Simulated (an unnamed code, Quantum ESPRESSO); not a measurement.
# Ballistic transmission: 5 layers of LiF(001) between Al(100) leads, part 4 of 5

How well does the junction conduct in the ballistic limit? It is: 5 layers of LiF(001) between Al(100) leads.

Quantum ESPRESSO 7.5; plane-wave DFT, PBE, GBRV ultrasoft pseudopotentials; cross-check by the unnamed code with PAW datasets.

So far. Step 2 (Ground state): The run needed 55 iterations to bring the estimated error under 1e-07 Ry; the largest force on any atom, held or free, is 0.64 eV/Å.

### Step 5. The open system, with bdl = 6.464 Å in length

Level of this step: transmission by pwcond, lead and junction from one cell; plane-wave DFT, PBE, GBRV ultrasoft pseudopotentials (Quantum ESPRESSO).

Another try, with an input changed as a hurried user might.

Contents of cond.bad.in:

```
&inputcond
  outdir = './out'
  prefixt = 'scf'
  tran_file = 'cond.bad.dat'
  bdl = 2.2627416998
  bds = 12.8959474351
  ikind = 1
  ewind = 4.0
  epsproj = 1e-05
  nz1 = 7
  energy0 = 0.4
  denergy = -0.4
/
28
  0.00000000 0.00000000 0.00694444
  0.00000000 0.08333333 0.02777778
  0.00000000 0.16666667 0.02777778
  0.00000000 0.25000000 0.02777778
  0.00000000 0.33333333 0.02777778
  0.00000000 0.41666667 0.02777778
  0.00000000 0.50000000 0.01388889
  0.08333333 0.08333333 0.02777778
  0.08333333 0.16666667 0.05555556
  0.08333333 0.25000000 0.05555556
  0.08333333 0.33333333 0.05555556
  0.08333333 0.41666667 0.05555556
  0.08333333 0.50000000 0.02777778
  0.16666667 0.16666667 0.02777778
  0.16666667 0.25000000 0.05555556
  0.16666667 0.33333333 0.05555556
  0.16666667 0.41666667 0.05555556
  0.16666667 0.50000000 0.02777778
  0.25000000 0.25000000 0.02777778
  0.25000000 0.33333333 0.05555556
  0.25000000 0.41666667 0.05555556
  0.25000000 0.50000000 0.02777778
  0.33333333 0.33333333 0.02777778
  0.33333333 0.41666667 0.05555556
  0.33333333 0.50000000 0.02777778
  0.41666667 0.41666667 0.02777778
  0.41666667 0.50000000 0.02777778
  0.50000000 0.50000000 0.00694444
3
```

The run is started by

```sh
> OMP_NUM_THREADS=1 mpirun -n 2 pwcond.x -in cond.bad.in > cond.bad.out
```

The log of the run:

```text
[banner, memory and clock lines left out]
Program PWCOND v.7.5 starts
[citation notice left out]

[...]
./out/scf.save/

     IMPORTANT: XC functional enforced from input :
     Exchange-correlation= PBE
                           (   1   4   3   4   0   0   0)
     Any further DFT definition will be discarded
     Please, verify this is what you really want

     Reading collected, re-writing distributed wavefunctions

===== INPUT FILE containing all the regions =====

     GEOMETRY:

     lattice parameter (alat)  =       5.3984  a.u.
     the volume                =    2028.8454 (a.u.)^3
     the cross section         =      29.1427 (a.u.)^2
     l of the unit cell        =      12.8959 (alat)
     number of atoms/cell      =           23
     number of atomic types    =            3

     crystal axes: (cart. coord. in units of alat)
               a(1) = (  1.0000  0.0000  0.0000 )
               a(2) = (  0.0000  1.0000  0.0000 )
               a(3) = (  0.0000  0.0000 12.8959 )

   Cartesian axes

     site n.     atom                  positions (alat units)
          1        Al     tau(  1)=(  0.0000  0.0000 12.8959  )
          2        Al     tau(  2)=(  0.5000  0.5000  0.7071  )
          3        Al     tau(  3)=(  0.0000  0.0000  1.4142  )
          4        Al     tau(  4)=(  0.5000  0.5000  2.1213  )
          5        Al     tau(  5)=(  0.0000  0.0000  2.8284  )
          6        Al     tau(  6)=(  0.5000  0.5000  3.5355  )
          7        F      tau(  7)=(  0.5000  0.5000  4.3407  )
          8        Li     tau(  8)=(  0.0000  0.0000  4.3407  )
          9        F      tau(  9)=(  0.0000  0.0000  5.0408  )
         10        Li     tau( 10)=(  0.5000  0.5000  5.0408  )
         11        F      tau( 11)=(  0.5000  0.5000  5.7409  )
         12        Li     tau( 12)=(  0.0000  0.0000  5.7409  )
         13        F      tau( 13)=(  0.0000  0.0000  6.4410  )
         14        Li     tau( 14)=(  0.5000  0.5000  6.4410  )
         15        F      tau( 15)=(  0.5000  0.5000  7.1411  )
         16        Li     tau( 16)=(  0.0000  0.0000  7.1411  )
         17        Al     tau( 17)=(  0.5000  0.5000  7.9462  )
         18        Al     tau( 18)=(  0.0000  0.0000  8.6533  )
         19        Al     tau( 19)=(  0.5000  0.5000  9.3604  )
         20        Al     tau( 20)=(  0.0000  0.0000 10.0675  )
         21        Al     tau( 21)=(  0.5000  0.5000 10.7746  )
         22        Al     tau( 22)=(  0.0000  0.0000 11.4817  )
         23        Al     tau( 23)=(  0.5000  0.5000 12.1888  )

     nr1s                      =           24
     nr2s                      =           24
     nr3s                      =          288
     nr1sx                     =           24
     nr2sx                     =           24
     nr3sx                     =          288
     nr1                       =           25
     nr2                       =           25
     nr3                       =          320
     nr1x                      =           25
     nr2x                      =           25
     nr3x                      =          320

 _______________________________
  Radii of nonlocal spheres:

     type       ibeta     ang. mom.          radius (alat units)
       Al         1         0                    0.3554
       Al         2         1                    0.3554
       Al         3         2                    0.3554
       F          1         0                    0.2615
       F          2         0                    0.2615
       F          3         1                    0.2615
       F          4         1                    0.2615
       Li         1         0                    0.3735
       Li         2         0                    0.3735
       Li         3         0                    0.3735
       Li         4         1                    0.3735
       Li         5         1                    0.3735
----- General information -----

--- T calc. with identical leads (ikind=1) ---

     nrx                       =           24
     nry                       =           24
     nz1                       =            7

     energy0               =         4.0E-01
     denergy               =        -4.0E-01
     nenergy               =          3
     ecut2d                =         4.0E+01
     ewind                 =         4.0E+00
     epsproj               =         1.0E-05

     number of k_|| points=   28
                       cryst. coord.
        k(    1) = (   0.0000000   0.0000000), wk =   0.0069444
        k(    2) = (   0.0000000   0.0833333), wk =   0.0277778
[...]
k(   28) = (   0.5000000   0.5000000), wk =   0.0069444
----- Information about left/right lead -----

     nocros                   =            9
     noins                    =           18
     norb                     =           36
     norbf                    =          184
     nrz                      =           51

      iorb      type   ibeta   ang. mom.   m       position (alat)
        1        1       1        0        1   taunew(   1)=(  0.0000  0.0000  0.0000)
        2        1       2        1        1   taunew(   2)=(  0.0000  0.0000  0.0000)
[...]
36        1       3        2        5   taunew(  36)=(  0.5000  0.5000  2.1213)
    k slab    z(k)  z(k+1)     crossing(iorb=1,norb)
    1   0.0000 0.0444 0.0444   111111111000000000000000000000000000
    2   0.0444 0.0887 0.0444   111111111000000000000000000000000000
[...]
51   2.2184 2.2627 0.0444   000000000000000000000000000111111111
----- Information about scattering region -----

     noins                    =          166
     norb                     =          184
     norbf                    =          184
     nrz                      =          237

      iorb      type   ibeta   ang. mom.   m       position (alat)
        1        1       1        0        1   taunew(   1)=(  0.5000  0.5000 -0.1414)
        2        1       2        1        1   taunew(   2)=(  0.5000  0.5000 -0.1414)
[...]
184        1       3        2        5   taunew( 184)=(  0.0000  0.0000 10.6332)
 ngper, shell number =           97          16
 ngper, n2d =           97          59
---  E-Ef =    0.4000000  k =    0.0000000   0.0000000
---  ie =          1  ik =          1
 Nchannels of the left tip =            1
 Right moving states:
   k1(2pi/a)   k2(2pi/a)   E-Ef (eV)
  -0.2143715  -0.0000085   0.4000000
 Left moving states:
   k1(2pi/a)   k2(2pi/a)   E-Ef (eV)
   0.2143800  -0.0000085   0.4000000

 to transmit
 Band j to band i transmissions and reflections:
    j         i     |T_ij|^2    |R_ij|^2

    1 -->     1     0.00000     1.00000
   Total T_j, R_j =    0.00000  1.00000

E-Ef(ev), T(x2 spins) =    0.4000000   0.0000023
---  E-Ef =    0.0000000  k =    0.0000000   0.0000000
---  ie =          2  ik =          1
 Nchannels of the left tip =            1
 Right moving states:
   k1(2pi/a)   k2(2pi/a)   E-Ef (eV)
  -0.2512828  -0.0000092   0.0000000
 Left moving states:
   k1(2pi/a)   k2(2pi/a)   E-Ef (eV)
   0.2512916  -0.0000092   0.0000000

 to transmit
 Band j to band i transmissions and reflections:
    j         i     |T_ij|^2    |R_ij|^2

    1 -->     1     0.00000     1.00000
   Total T_j, R_j =    0.00000  1.00000

E-Ef(ev), T(x2 spins) =    0.0000000   0.0000012
---  E-Ef =   -0.4000000  k =    0.0000000   0.0000000
---  ie =          3  ik =          1
 Nchannels of the left tip =            1
 Right moving states:
   k1(2pi/a)   k2(2pi/a)   E-Ef (eV)
  -0.2891073  -0.0000099  -0.4000000
 Left moving states:
   k1(2pi/a)   k2(2pi/a)   E-Ef (eV)
   0.2891165  -0.0000099  -0.4000000

 to transmit
 Band j to band i transmissions and reflections:
    j         i     |T_ij|^2    |R_ij|^2

    1 -->     1     0.00000     1.00000
   Total T_j, R_j =    0.00000  1.00000

E-Ef(ev), T(x2 spins) =   -0.4000000   0.0000005
 ngper, shell number =           95          53
 ngper, n2d =           95          63
[... further energies and points left out ...]
---  E-Ef =    0.4000000  k =    0.5000000   0.5000000
---  ie =          1  ik =         28
 Nchannels of the left tip =            0
 Right moving states:
   k1(2pi/a)   k2(2pi/a)   E-Ef (eV)
 Left moving states:
   k1(2pi/a)   k2(2pi/a)   E-Ef (eV)

 to transmit
          E-Ef(ev), T =    0.4000000   0.0000000
---  E-Ef =    0.0000000  k =    0.5000000   0.5000000
---  ie =          2  ik =         28
 Nchannels of the left tip =            0
 Right moving states:
   k1(2pi/a)   k2(2pi/a)   E-Ef (eV)
 Left moving states:
   k1(2pi/a)   k2(2pi/a)   E-Ef (eV)

 to transmit
          E-Ef(ev), T =    0.0000000   0.0000000
---  E-Ef =   -0.4000000  k =    0.5000000   0.5000000
---  ie =          3  ik =         28
 Nchannels of the left tip =            2
 Right moving states:
   k1(2pi/a)   k2(2pi/a)   E-Ef (eV)
  -0.1115637   0.0000163  -0.4000000
  -0.1230189   0.0000153  -0.4000000
 Left moving states:
   k1(2pi/a)   k2(2pi/a)   E-Ef (eV)
   0.1115593   0.0000163  -0.4000000
   0.1230146   0.0000153  -0.4000000

 to transmit
 Band j to band i transmissions and reflections:
    j         i     |T_ij|^2    |R_ij|^2

    1 -->     1     0.00000     1.00000
    1 -->     2     0.00000     0.00000
   Total T_j, R_j =    0.00000  1.00000

    2 -->     1     0.00000     0.00000
    2 -->     2     0.00000     1.00000
   Total T_j, R_j =    0.00000  1.00000

E-Ef(ev), T(x2 spins) =   -0.4000000   0.0000000
   T_tot     0.40000      0.41037E-05
   T_tot     0.00000      0.27677E-06
   T_tot    -0.40000      0.10029E-05

[...]
```

The run finished, but its numbers are not taken as the system's. The fault: a lead boundary that cuts the period.

(Part 4 of 5 ends here.)

[Logs are printed without paths, hosts, clocks, repeated set-up lines and the standing remarks that a program may print on its own settings, such as how far it seeks lower states.]

[Hosts, paths, dates, database ids (printed as entryN), source tags and the programs' standing remarks are cut or masked in the printed files.]

[Maps of the electrostatic potential energy from the unnamed code leave out the sawtooth potential of an applied field or a dipole correction, so their vacuum need not be flat; planar profiles and work functions include it.]
